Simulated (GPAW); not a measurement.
## ethane-1,2-diamine between two Au chains: current against bias, fitted and tested on a withheld row

System: ethane-1,2-diamine between two Au chains, 10 Au, 2 N, 8 H and 2 C in the cell. Cell as run: a = 9.000, b = 9.000, c = 30.985 Å, angles 90.0, 90.0, 90.0°, 22 atoms. From the study “ethane-1,2-diamine between two Au chains: converging a transmission”.

Method: GPAW LCAO, PAW setups; Landauer transmission from Green's functions with principal layers (ASE), zero bias; GPAW LCAO, PAW setups; Landauer transmission from Green's functions with principal layers (ASE), zero bias (GPAW 26.7.0). Settings shared by all rows: DZP basis, PBE, grid spacing 0.18 Å, smearing width 0.1 eV, energies (-2, 2, 0.05) eV, broadening 0.0001 eV, 1×1×3 SCF mesh, 15 k-points along the leads, period 7.8 Å, temperature 500 K. The geometry was built from estimated bond lengths and not relaxed, so the numbers describe this model structure. Spin-orbit coupling is left out, which matters for the heavy atoms here. Semilocal functionals put molecular levels too near the Fermi level, so such conductances usually come out too high, and chain electrodes have a sharper density of states than real ones. The currents use the zero-bias T(E) throughout, which holds only while the bias is small against the distance to the nearest feature.

Current through one cell, from the zero-bias transmission. not self-consistent under bias; the bias window is split evenly.

Results; the value marked ? is withheld:

```
bias (V)  current (μA)
     0.1         0.358
     0.2         0.723
     0.5             ?
       1         3.596
     1.5         5.003
       2         6.245
```

Q: What current should the row at bias = 0.5 V hold? Fit a suitable law to the other rows.

**Law.** With a transmission fixed at zero bias and a window split evenly, the current is odd in the bias: the first term is the conductance and the next ones follow the change of the transmission across the window. In symbols, I = c1 V + c3 V³ + c5 V⁵, with current in μA.

**Fit.** Least squares on 5 rows gives c1 = 3.80337, c3 = -0.24891 and c5 = 0.019613.

```
bias (V)  computed     fit  computed − fit
     0.1     0.358  0.3801         -0.0221
     0.2     0.723  0.7587         -0.0357
       1     3.596  3.5741          0.0219
     1.5     5.003  5.0139         -0.0109
       2     6.245  6.2431          0.0019
```

In this fit the linear term is a conductance of 0.0491 G₀ (G₀ = 77.48 μS).

**Prediction.** At bias = 0.5 V the law predicts 1.8712 μA. The computed value is 1.858 μA, 0.0132 below the prediction (0.7 % of it). The row lies between fitted rows, so this is an interpolation. The miss is smaller than the rms residual of the fit, 0.0218.

Run time: 62 s on 2 threads of Intel Xeon 6975P-C (Granite Rapids), shared host (GPAW, transmission, PBE, LCAO, H4Au5CN, 22 atoms, k-mesh 1×1×3, basis dzp, transverse mesh 1×1).

[Logs are printed without paths, hosts, clocks, repeated set-up lines and the standing remarks that a program may print on its own settings, such as how far it seeks lower states.]

[Hosts, paths, dates, database ids (printed as entryN), source tags and the programs' standing remarks are cut or masked in the printed files.]
